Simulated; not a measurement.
# Scatterers in a linear Hg-Br chain, part 2 of 4

Which defect blocks the current most, and in which spin?

DFT PBE, plane waves, PAW; relaxation of a chain's period (the session's first sound run).

So far. Step 2 (The relaxed wire): The cell's length comes to 5.343 Å with no moment. Step 3 (The perfect wire): At the computed energy nearest the Fermi level there are 1 channel a spin, and the thermal average gives 1.000 G₀.

## (4) Relaxing the junction, 14 atoms, spin collinear, defect one Hg replaced by Rh

This step: DFT PBE, plane waves, PAW; relaxation of a junction in a chain, ends held.

System of this step: linear Hg-Br chain, one Hg replaced by Rh. The cell holds 14 atoms: 6 Hg, 7 Br and 1 Rh. Cell: a = 7.500 Å, b = 7.500 Å, c = 37.578 Å, α = 90.0°, β = 90.0°, γ = 90.0°. Regions: held atoms, 12 atoms (6 Hg and 6 Br); free atoms, 2 atoms (1 Rh and 1 Br). Vacuum lies along a and b. The structure's axis is c.

2 atoms at the defect are free to relax, while 12 stay where the perfect chain has them, so that the ends still repeat as a lead.

File input.yaml:

```yaml
crystal:
  lattice:
    - [7.5, 0.0, 0.0]
    - [0.0, 7.5, 0.0]
    - [0.0, 0.0, 37.5775562155]
  atoms:
    - { symbol: Hg, position: [0.5, 0.5, 0.0] }
    - { symbol: Br, position: [0.5, 0.5, 0.071086422] }
    - { symbol: Hg, position: [0.5, 0.5, 0.142172844] }
    - { symbol: Br, position: [0.5, 0.5, 0.213259266] }
    - { symbol: Hg, position: [0.5, 0.5, 0.284345688] }
    - { symbol: Br, position: [0.5, 0.5, 0.35543211] }
    - { symbol: Rh, position: [0.5, 0.5, 0.428913578], spin: 1.0 }
    - { symbol: Br, position: [0.5, 0.5, 0.502395047] }
    - { symbol: Hg, position: [0.5, 0.5, 0.573481469] }
    - { symbol: Br, position: [0.5, 0.5, 0.64456789] }
    - { symbol: Hg, position: [0.5, 0.5, 0.715654312] }
    - { symbol: Br, position: [0.5, 0.5, 0.786740734] }
    - { symbol: Hg, position: [0.5, 0.5, 0.857827156] }
    - { symbol: Br, position: [0.5, 0.5, 0.928913578] }
magnetization:
  spin_polarized: true
kpoints:
  mp_grid: { grid: [1, 1, 2] }
scf:
  occupations: { method: fermi_dirac, width: 0.05 }
hamiltonian:
  xc: pbe
relax:
  constraints: [{ sites: [0, 1, 2, 3, 4, 5, 8, 9, 10, 11, 12, 13] }]
  f_tol: 0.03
  max_steps: 40
```

The run is started by

```bash
dft run input.yaml --threads 4 --pin off --max-ram 8192MiB --backend cpu --events-out ev --progress --plain --runs-dir out
```

Numbers of over 12 decimals in the logs are rounded to 6 here.

The program printed:

```text
Warning: crystal.symmetry: narrowed to the stabiliser of the relax constraints — unitary ops 16 → 8; lowered at sites 5, 7 (the operations that carried what is held of a site onto what its image site leaves free; the constrained walk keeps no symmetry that its constraints do not admit)
[...]
Crystal: 14 atoms, lattice volume = 2113.738 Å³
Basis set: ecut = 420 eV, 41389 PW (Γ), exchange–correlation on 108×108×512 points (8 copies of the dense FFT grid, shifted against one another)
Bands: 113, of which v1, the nominal top of the filled ones, is band 93 counted from 1 (92 counted from 0)
Symmetry: 8 space group operations
k-points: 2
[...]
Starting moments: Σ|m| = 1 μB on 1 of 14 sites
[...]
SCF iter   1: F=—  HF=-108766.988409 eV  |F-HF|=—  |Δ(HF+E_count)|=         —  Δρ=6.62e-3 (↑6.62e-3 ↓6.34e-3)  dr2=7.84e0  dr2_m=7.19e-2  M=1.473 μB ∫|m|=1.493 μB  β_m=0.30  ethr=3.10e-3  ⟨swp⟩=12.2  Hψ=2489  notcnv=0  defer=12
[...]
SCF iter   2: F=—  HF=-108765.682571 eV  |F-HF|=—  |Δ(HF+E_count)|=    1.31e0  Δρ=5.40e-3 (↑3.97e-3 ↓5.40e-3)  dr2=8.03e0  dr2_m=1.05e-1  M=1.668 μB ∫|m|=1.738 μB  β_m=0.32  ethr=3.10e-3  ⟨swp⟩=3.2  Hψ=667  notcnv=0  defer=44
[...]
spin=Collinear: LDOS preconditioning applied to the charge; magnetization (m = ρ↑ − ρ↓) channel mixes plain (no charge-response kernel on spin).
SCF iter   3: F=—  HF=-108765.002375 eV  |F-HF|=—  |Δ(HF+E_count)|=   6.80e-1  Δρ=3.78e-3 (↑2.56e-3 ↓3.78e-3)  dr2=1.74e0  dr2_m=6.12e-2  M=1.673 μB ∫|m|=1.783 μB  β_m=0.47  ethr=3.10e-3  ⟨swp⟩=2.5  Hψ=537  notcnv=0  defer=44
[...]
SCF iter  11: F=-108764.947467 eV  HF=-108764.947467 eV  |F-HF|=4.38e-7  |Δ(HF+E_count)|=   1.13e-6  Δρ=5.26e-6 (↑2.79e-6 ↓5.26e-6)  dr2=7.78e-7  dr2_m=2.19e-7  M=1.983 μB ∫|m|=2.051 μB  ethr=1.40e-9  ⟨swp⟩=3.8  Hψ=1169  notcnv=0
SCF 1 converged in 11 iterations: F = -108764.947467 eV  dr2 = 7.78e-7
[...]
relax step   1: F+E_penalty+E_count = -108764.94746658 eV  Δ(F+E_penalty+E_count) = +0.000e0 eV  max|allowed force component| = 9.721e-1 eV/Å  Δτ_max = 0.0000 Å  (11 SCF iters, dr2 threshold 2.25e-5 eV, accepted)
[...]
SCF iter   9: F=-108765.077989 eV  HF=-108765.078001 eV  |F-HF|=1.21e-5  |Δ(HF+E_count)|=   2.84e-6  Δρ=1.55e-5 (↑1.14e-5 ↓1.55e-5)  dr2=1.54e-5  dr2_m=1.35e-6  M=2.001 μB ∫|m|=2.192 μB  ethr=3.08e-8  ⟨swp⟩=2.0  Hψ=1578  notcnv=0
SCF 2 converged in 9 iterations: F = -108765.077989 eV  dr2 = 1.54e-5
[...]
relax step   2: F+E_penalty+E_count = -108765.07798936 eV  Δ(F+E_penalty+E_count) = -1.305e-1 eV  max|allowed force component| = 7.831e-1 eV/Å  Δτ_max = 0.1612 Å  (9 SCF iters, dr2 threshold 5.91e-5 eV, accepted)
SCF iter   1: F=—  HF=-108765.218314 eV  |F-HF|=—  |Δ(HF+E_count)|=         —  Δρ=1.42e-3 (↑8.36e-4 ↓1.42e-3)  dr2=1.10e-1  dr2_m=8.13e-3  M=2.013 μB ∫|m|=2.295 μB  β_m=0.30  ethr=1.55e-3  ⟨swp⟩=4.0  Hψ=959  notcnv=0  defer=40
[...]
SCF iter  14: F=-108765.205119 eV  HF=-108765.205127 eV  |F-HF|=7.69e-6  |Δ(HF+E_count)|=   1.59e-6  Δρ=1.13e-5 (↑2.73e-6 ↓1.13e-5)  dr2=8.72e-6  dr2_m=5.25e-7  M=2.019 μB ∫|m|=2.441 μB  ethr=4.11e-9  ⟨swp⟩=2.0  Hψ=1195  notcnv=0
SCF 3 converged in 14 iterations: F = -108765.205119 eV  dr2 = 8.72e-6
relax step   3: F+E_penalty+E_count = -108765.20511937 eV  Δ(F+E_penalty+E_count) = -1.271e-1 eV  max|allowed force component| = 4.195e-1 eV/Å  Δτ_max = 0.1987 Å  (14 SCF iters, dr2 threshold 3.83e-5 eV, accepted)
[...]
relax step   4: F+E_penalty+E_count = -108765.36663969 eV  Δ(F+E_penalty+E_count) = -1.615e-1 eV  max|allowed force component| = 4.507e-1 eV/Å  Δτ_max = 0.1910 Å  (20 SCF iters, dr2 threshold 5.05e-5 eV, accepted)
[...]
relax step   5: F+E_penalty+E_count = -108765.43395725 eV  Δ(F+E_penalty+E_count) = -6.732e-2 eV  max|allowed force component| = 5.810e-1 eV/Å  Δτ_max = 0.1943 Å  (13 SCF iters, dr2 threshold 5.83e-5 eV, accepted)
[...]
relax step   6: F+E_penalty+E_count = -108765.44381116 eV  Δ(F+E_penalty+E_count) = -9.854e-3 eV  max|allowed force component| = 1.587e-1 eV/Å  Δτ_max = 0.0615 Å  (11 SCF iters, dr2 threshold 1.00e-4 eV, accepted)
[...]
relax step   7: F+E_penalty+E_count = -108765.44493546 eV  Δ(F+E_penalty+E_count) = -1.124e-3 eV  max|allowed force component| = 7.503e-3 eV/Å  Δτ_max = 0.0173 Å  (10 SCF iters, dr2 threshold 1.88e-6 eV, accepted)
[...]
SCF iter   5: F=-108765.444936 eV  HF=-108765.444936 eV  |F-HF|=5.09e-8  |Δ(HF+E_count)|=   6.04e-9  Δρ=9.19e-7 (↑1.79e-7 ↓9.19e-7)  dr2=5.55e-8  dr2_m=4.40e-9  M=2.236 μB ∫|m|=2.502 μB  ethr=3.08e-12  ⟨swp⟩=1.0  Hψ=1234  notcnv=0
SCF 8 converged in 5 iterations: F = -108765.444936 eV  dr2 = 5.55e-8
relax step   8: F+E_penalty+E_count = -108765.44493608 eV  Δ(F+E_penalty+E_count) = -6.235e-7 eV  max|allowed force component| = 7.559e-3 eV/Å  Δτ_max = 0.0000 Å  (5 SCF iters, accepted)
SCF converged after 5 iterations
Magnetization: 2.2357 μB (94.1179 up, 91.8821 down)
Absolute magnetization: 2.4940 μB (∫|ρ↑−ρ↓|, with the PAW one-centre terms)
[...]
Per-site moments (μB) at R_I (Å): [(-0.00242392, 1.101892), (0.00188688, 1.101892), (-0.00654779, 1.101892), (-0.012342, 1.101892), (0.00323795, 1.101892), (0.107944, 0.993285), (1.465463, 0.972022), (0.186285, 0.972022), (-0.00396075, 1.101892), (-0.00986133, 1.101892), (-0.00444244, 1.101892), (-0.000811673, 1.101892), (-0.00578637, 1.101892), (-0.010219, 1.101892)]
Free energy (F): -108765.444936 eV
[...]
Internal energy: -108765.388288 eV  (E = F + TS)
E sigma→0 (E₀):  -108765.416612 eV
Entropy (-TS):   -0.056648 eV (-4.046 meV/atom)
Fermi energy:    -2.724363 eV
[...]
--- Forces (eV/Å), atoms counted from 1 ---
  atom   1  Hg    -0.00000000     0.00000000    -0.08997318
  atom   2  Br     0.00000000     0.00000000    -0.11106541
  atom   3  Hg     0.00000000     0.00000000     0.12089662
  atom   4  Br     0.00000000     0.00000000    -0.05332547
  atom   5  Hg    -0.00000000     0.00000000    -0.44764897
  atom   6  Br     0.00000000     0.00000000     0.55078995
  atom   7  Rh     0.00000000     0.00000000     0.00314302
  atom   8  Br    -0.00000000     0.00000000    -0.00755858
  atom   9  Hg     0.00000000     0.00000000    -0.60711358
  atom  10  Br    -0.00000000     0.00000000     0.95756477
  atom  11  Hg    -0.00000000     0.00000000    -0.21245796
  atom  12  Br    -0.00000000     0.00000000    -0.42268088
  atom  13  Hg     0.00000000     0.00000000     0.09987824
  atom  14  Br    -0.00000000     0.00000000     0.21954590
  max |Σ_I F_I| component: 5.53e-6 eV/Å
--- Relaxed structure (8 steps of the walk, 8 accepted, 0 SCFs on fresh bases) ---
  F+E_penalty+E_count = -108765.44493608 eV   max|allowed force component| = 7.559e-3 eV/Å
  atoms:
    - { symbol: Hg, position: [0.5, 0.5, 1.428571224609027e-10] }
    - { symbol: Br, position: [0.5, 0.5, 0.071086] }
    - { symbol: Hg, position: [0.5, 0.5, 0.142173] }
    - { symbol: Br, position: [0.5, 0.5, 0.213259] }
    - { symbol: Hg, position: [0.5, 0.5, 0.284346] }
    - { symbol: Br, position: [0.5, 0.5, 0.355432] }
    - { symbol: Rh, position: [0.5, 0.5, 0.419512] }
    - { symbol: Br, position: [0.5, 0.5, 0.482220] }
    - { symbol: Hg, position: [0.5, 0.5, 0.573481] }
    - { symbol: Br, position: [0.5, 0.5, 0.644568] }
    - { symbol: Hg, position: [0.5, 0.5, 0.715654] }
    - { symbol: Br, position: [0.5, 0.5, 0.786741] }
    - { symbol: Hg, position: [0.5, 0.5, 0.857827] }
    - { symbol: Br, position: [0.5, 0.5, 0.928914] }
```

Wall time 53 s (4 threads of AMD EPYC 9R45, shared host); peak memory 4 GiB; 3.3 min of CPU time.

Relaxation path:

```tsv
step	energy less that of the first step (eV)	largest force component (eV/Å)
1	0.0000	0.9721
2	-0.1305	0.7831
3	-0.2577	0.4195
4	-0.4192	0.4507
5	-0.4865	0.5810
6	-0.4963	0.1587
7	-0.4975	0.0075
8	-0.4975	0.0076
```

The atoms that moved most (Å):

```tsv
atom	dx	dy	dz	length
Br8	0.000	0.000	-0.758	0.758
Rh7	0.000	0.000	-0.353	0.353
```

Numbers from this step:

- energy at zero smearing: -108765.4166 eV
- total moment: 2.236 μB
- absolute moment: 2.494 μB

Site moment by atom:

```tsv
atom	site moment (μB)
Hg1	0.00
Br2	0.00
Hg3	-0.01
Br4	-0.01
Hg5	0.00
Br6	0.11
Rh7	1.47
Br8	0.19
Hg9	0.00
Br10	-0.01
Hg11	0.00
Br12	0.00
Hg13	-0.01
Br14	-0.01
```

The largest force component on a free atom ends at 0.008 eV/Å, under the limit of 0.03. Rh ends nearest to Br at 2.36 Å and Br at 2.41 Å; its sphere holds +1.47 μB. 1 atom of the wire itself, hydrogen apart, moved by over 0.45 Å, up to 0.76 Å.

## (5) Transmission between the leads, 14 atoms, spin collinear, defect one Hg replaced by Rh

This step: DFT PBE, plane waves, PAW; transmission of a junction in a chain.

The cell is now read as a scatterer between two semi-infinite leads, named by two sites one period apart. The scattering states in its self-consistent potential are matched to the leads' states at each energy. One point across is taken, as for a wire in vacuum.

File input.yaml:

```yaml
crystal:
  lattice:
    - [7.5, 0.0, 0.0]
    - [0.0, 7.5, 0.0]
    - [0.0, 0.0, 37.5775562155]
  atoms:
    - { symbol: Hg, position: [0.5, 0.5, 1.0e-10] }
    - { symbol: Br, position: [0.5, 0.5, 0.0710864221] }
    - { symbol: Hg, position: [0.5, 0.5, 0.1421728441] }
    - { symbol: Br, position: [0.5, 0.5, 0.2132592661] }
    - { symbol: Hg, position: [0.5, 0.5, 0.2843456876] }
    - { symbol: Br, position: [0.5, 0.5, 0.3554321096] }
    - { symbol: Rh, position: [0.5, 0.5, 0.4195119285], spin: 1.47 }
    - { symbol: Br, position: [0.5, 0.5, 0.4822200244], spin: 0.19 }
    - { symbol: Hg, position: [0.5, 0.5, 0.5734814686] }
    - { symbol: Br, position: [0.5, 0.5, 0.6445678901] }
    - { symbol: Hg, position: [0.5, 0.5, 0.7156543121] }
    - { symbol: Br, position: [0.5, 0.5, 0.7867407341] }
    - { symbol: Hg, position: [0.5, 0.5, 0.8578271561] }
    - { symbol: Br, position: [0.5, 0.5, 0.9289135781] }
magnetization:
  spin_polarized: true
kpoints:
  mp_grid: { grid: [1, 1, 4] }
scf:
  occupations: { method: fermi_dirac, width: 0.05 }
hamiltonian:
  xc: pbe
output:
  transmission:
    e_range: [-2, 2]
    de: 0.035
    kmesh: [1, 1]
    reduced_basis: true
    leads: [[12, 0]]
  dos: { projected: true, e_range: [-4, 3] }
  write_potential: true
  write_density: true
  volumetric_format: npy
```

The program printed:

```text
[...]
Crystal: 14 atoms, lattice volume = 2113.738 Å³
Basis set: ecut = 420 eV, 41389 PW (Γ)
Bands: 113, of which v1, the nominal top of the filled ones, is band 93 counted from 1 (92 counted from 0)
Symmetry: 8 space group operations
[...]
k-points: 3 of 4 (time reversal used)
[...]
Starting moments: Σ|m| = 1.66 μB on 2 of 14 sites
[...]
SCF iter   1: F=—  HF=-108767.214952 eV  |F-HF|=—  |Δ(HF+E_count)|=         —  Δρ=7.31e-3 (↑6.02e-3 ↓7.31e-3)  dr2=7.86e0  dr2_m=1.54e-1  M=1.997 μB ∫|m|=2.058 μB  β_m=0.30  ethr=3.10e-3  ⟨swp⟩=11.0  Hψ=3233  notcnv=0  defer=12
[...]
SCF iter  14: F=-108765.446610 eV  HF=-108765.446610 eV  |F-HF|=8.80e-9  |Δ(HF+E_count)|=   4.57e-9  Δρ=4.86e-7 (↑2.83e-7 ↓4.86e-7)  dr2=1.13e-8  dr2_m=1.65e-9  M=2.193 μB ∫|m|=2.532 μB  ethr=1.59e-11  ⟨swp⟩=11.8  Hψ=2786  notcnv=0
SCF 1 converged in 14 iterations: F = -108765.446610 eV  dr2 = 1.13e-8
[...]
transmission: 94 of 564 steps passed
transmission: 141 of 564 steps passed
[...]
transmission: 564 of 564 steps passed
Symmetry: 2 space group operations
[...]
SCF iter   7: F=-108765.470801 eV  HF=-108765.470801 eV  |F-HF|=2.96e-8  |Δ(HF+E_count)|=  5.82e-11  Δρ=4.80e-7 (↑3.05e-7 ↓4.80e-7)  dr2=3.25e-8  dr2_m=1.34e-9  M=2.153 μB ∫|m|=2.575 μB  ethr=1.75e-11  ⟨swp⟩=1.0  Hψ=2307  notcnv=0
SCF 2 converged in 7 iterations: F = -108765.470801 eV  dr2 = 3.25e-8
[...]
SCF iter   3: F=-108765.470801 eV  HF=-108765.470801 eV  |F-HF|=2.71e-9  |Δ(HF+E_count)|=   2.36e-8  Δρ=3.24e-7 (↑2.17e-7 ↓3.24e-7)  dr2=4.19e-9  dr2_m=8.73e-10  M=2.153 μB ∫|m|=2.575 μB  ethr=1.72e-11  ⟨swp⟩=1.0  Hψ=1548  notcnv=0
SCF 3 converged in 3 iterations: F = -108765.470801 eV  dr2 = 4.19e-9
transmission: 94 of 564 steps passed
transmission: 141 of 564 steps passed
[...]
transmission: 564 of 564 steps passed
Symmetry: 1 space group operations
[...]
SCF iter   4: F=—  HF=-108765.471101 eV  |F-HF|=—  |Δ(HF+E_count)|=   7.95e-3  Δρ=2.02e-4 (↑8.94e-5 ↓2.02e-4)  dr2=5.78e-3  dr2_m=1.41e-4  M=2.140 μB ∫|m|=2.561 μB  ethr=5.38e-7  ⟨swp⟩=1.0  Hψ=2014  notcnv=0
an SCF along what the orbitals of the run's state read of its open shells (or to have them read: on a GPU, or by another smearing), with 7 of the crystal's symmetry operations given up, reached no lower state that the run goes on to. This is no proof of a minimum
[...]
SCF iter   4: F=—  HF=-108765.471115 eV  |F-HF|=—  |Δ(HF+E_count)|=   3.14e-3  Δρ=2.16e-4 (↑4.87e-5 ↓2.16e-4)  dr2=4.96e-3  dr2_m=2.01e-4  M=2.165 μB ∫|m|=2.591 μB  ethr=5.38e-7  ⟨swp⟩=1.0  Hψ=1903  notcnv=0
[...]
WARN: The output density's exchange-correlation potential varies sharply where the density is thin. Do not read a vacuum level from v_tot or v_xc, or from such a field of the output density. On a cell that repeats whose density bears no net charge and no dipole along the vacuum's axis use v_es (v_loc + v_h of the components); under efield.dipole_correction with no amplitude use v_es + v_field, which holds any externa [...]
SCF converged after 3 iterations
Magnetization: 2.1529 μB (94.0764 up, 91.9236 down)
Absolute magnetization: 2.5682 μB (∫|ρ↑−ρ↓|, with the PAW one-centre terms)
[...]
Per-site moments (μB) at R_I (Å): [(-0.00729672, 1.101892), (0.00137716, 1.101892), (-0.00765743, 1.101892), (-0.019502, 1.101892), (-0.00338943, 1.101892), (0.092310, 0.993285), (1.475653, 0.972022), (0.165532, 0.972022), (-0.00763534, 1.101892), (-0.018477, 1.101892), (-0.00858089, 1.101892), (-0.000942586, 1.101892), (-0.00792498, 1.101892), (-0.017731, 1.101892)]
Free energy (F): -108765.470801 eV
[...]
Internal energy: -108765.438702 eV  (E = F + TS)
E sigma→0 (E₀):  -108765.454752 eV
Entropy (-TS):   -0.032099 eV (-2.293 meV/atom)
Fermi energy:    -2.746701 eV
[...]
--- Band table (eV; the first three rows and the last of 6) ---
  k-point 0 ↑: bands = [... 89 lower, -4.0027, -3.8672, -3.5892, -3.5850, -3.2611, -2.5772, -1.7959, -0.9187, ... 16 higher]
  k-point 1 ↑: bands = [... 89 lower, -4.0027, -3.7076, -3.5892, -3.5850, -3.3085, -2.6171, -1.7443, -0.9468, ... 16 higher]
  k-point 2 ↑: bands = [... 89 lower, -4.0027, -3.5892, -3.5850, -3.5328, -3.4121, -2.6534, -1.6934, -0.9772, ... 16 higher]
  k-point 2 ↓: bands = [... 89 lower, -3.0567, -3.0173, -3.0110, -2.5037, -2.4204, -2.4202, -1.6964, -0.9761, ... 16 higher]
--- Transmission ---
  basis      : 497 plane waves across, 47 finite elements along
  points     : 1, standing for a mesh of 1 x 1
[...]
crystal 0  : Hg1Br1, at the sites [12, 0], period 5.3425 Å, over 32.06 Å; its Hamiltonian steps by up to 100.7 meV: too much for a lead, lay more layers or, if its atoms are ordered, name the step of that order
[...]
filled         : 144.0 meV over the level at which it is neutral
    channels       : 1.000000e0 up, 1.000000e0 down
[...]
junction   : crystal 0 to crystal 0, 3.31 to 35.54 Å
    transmission   : 1.346414e-2 up, 5.945717e-1 down
    error estimate : 1.704679e-6 up, 4.301003e-5 down from the reduction of the transverse basis, at the most 2.299926e-4 at -1.965000 eV
    conductance    : 3.9361e13 S/m² at 300 K (3.9077e13 on every other energy)
    error estimate : 0.7 % from the energy spacing and 0.0 % from band edges of the leads and from resonances (wavevectors taken as independent; lower de), 0.0 % from the reduction of the transverse basis, 135.1 % from the steps of its leads' Hamiltonians or their offsets (lay more layers), 37.5 % from the distance to neutral
    resistance     : 1.1385e-2 Ω µm² beyond half of each lead's own
```

The job ended after 3.4 min (4 threads; peak memory 5 GiB).

Numbers from this step:

* energy at zero smearing: -108765.4548 eV
* total moment: 2.153 μB
* absolute moment: 2.568 μB
* transmission at the energy nearest the Fermi level, spin up: 0.01346
* transmission at the energy nearest the Fermi level, spin down: 0.5946
* channels at the energy nearest the Fermi level, spin up: 1
* channels at the energy nearest the Fermi level, spin down: 1
* step of the lead's Hamiltonian: 100.7 meV
* conductance of the junction: 0.2858 G₀

Transmission against energy, zero at the Fermi level:

```tsv
energy (eV)	spin up	spin down
-2.000	0.296	0.251
-1.790	0.409	0.290
-1.615	0.434	0.290
-1.405	0.468	0.281
-1.195	0.557	0.283
-0.985	0.771	0.299
-0.845	0.958	0.319
-0.810	0.957	0.325
-0.600	0.251	0.377
-0.390	0.0106	0.486
-0.215	0.00131	0.691
-0.110	0.00698	0.833
-0.005	0.0135	0.595
0.205	0.0239	0.0340
0.415	0.0300	3.7e-4
0.590	0.0325	0.00697
0.800	0.0336	0.0141
1.010	0.0331	0.0180
1.185	0.0318	0.0195
1.395	0.0292	0.0194
1.605	0.0251	0.0174
1.815	0.0188	0.0131
```

Open channels of the lead against energy, zero at the Fermi level:

```tsv
energy (eV)	spin up	spin down
-2.000	3	3
-1.895	1	1
-1.790	1	1
-1.685	1	1
-1.615	1	1
-1.510	1	1
-1.405	1	1
-1.300	1	1
-1.195	1	1
-1.090	1	1
-0.985	1	1
-0.915	1	1
-0.810	1	1
-0.705	1	1
-0.600	1	1
-0.495	1	1
-0.390	1	1
-0.285	1	1
-0.215	1	1
-0.110	1	1
-0.005	1	1
0.100	1	1
0.205	1	1
0.310	1	1
0.415	1	1
0.485	1	1
0.590	1	1
0.695	1	1
0.800	1	1
0.905	1	1
1.010	1	1
1.115	1	1
1.185	1	1
1.290	1	1
1.395	1	1
1.500	1	1
1.605	1	1
1.710	1	1
1.815	1	1
1.885	1	1
```

Projected DOS an atom over height of the atomic layer and energy from the Fermi level. Layers: Hg Br Hg Br Hg Br Rh Br Hg Br Hg Br Hg Br (hydrogen named only where alone); broadened by a Gaussian of 0.15 eV, since few k-points sample the long cell.

Ten even steps from '0' (0.00 states/eV) to '9' (7.22 states/eV), each cell a mean:
```
00000000000000
00000000000000
00000000000000
00000010000000
00000051000000
00000040000000
00000060000000
00000060000000
00000041000000
00000052000000
00000051000000
00000040000000
00100000100000
13020002171313
19080205191818
06080304030707
01010301000101
00000410000000
00000111000000
00000334000000
00000111000000
00000000220100
```
Columns: height of the atomic layer (Å) from 3.8e-9 to 34.9 (not evenly spaced); rows upwards: energy from the Fermi level (eV) from -3.98 to 1.47.

Site moment by atom:

```tsv
atom	site moment (μB)
Hg1	-0.01
Br2	0.00
Hg3	-0.01
Br4	-0.02
Hg5	0.00
Br6	0.09
Rh7	1.48
Br8	0.17
Hg9	-0.01
Br10	-0.02
Hg11	-0.01
Br12	0.00
Hg13	-0.01
Br14	-0.02
```

By hand: the program gives 3.9361 × 10^13 S/m² over the cell's cross-section of 56.25 Å² = 5.625 × 10^-19 m², so one cell conducts 2.214 × 10^-5 S. Divided by G0 = 2e²/h = 7.748 × 10^-5 S this is 0.286 G0, a resistance of 45.2 kΩ.

The conductance is 0.286 G₀, with 1 spin-up and 1 spin-down channels open in the lead. The lead's Hamiltonian steps by 100.7 meV, which the program calls too much for a lead. The largest term of the program's error estimate is 135 %.

[end of part 2 of 4]

[Logs are printed without paths, hosts, clocks, repeated set-up lines and the standing remarks that a program may print on its own settings, such as how far it seeks lower states.]

[Hosts, paths, dates, database ids (printed as entryN), source tags and the programs' standing remarks are cut or masked in the printed files.]
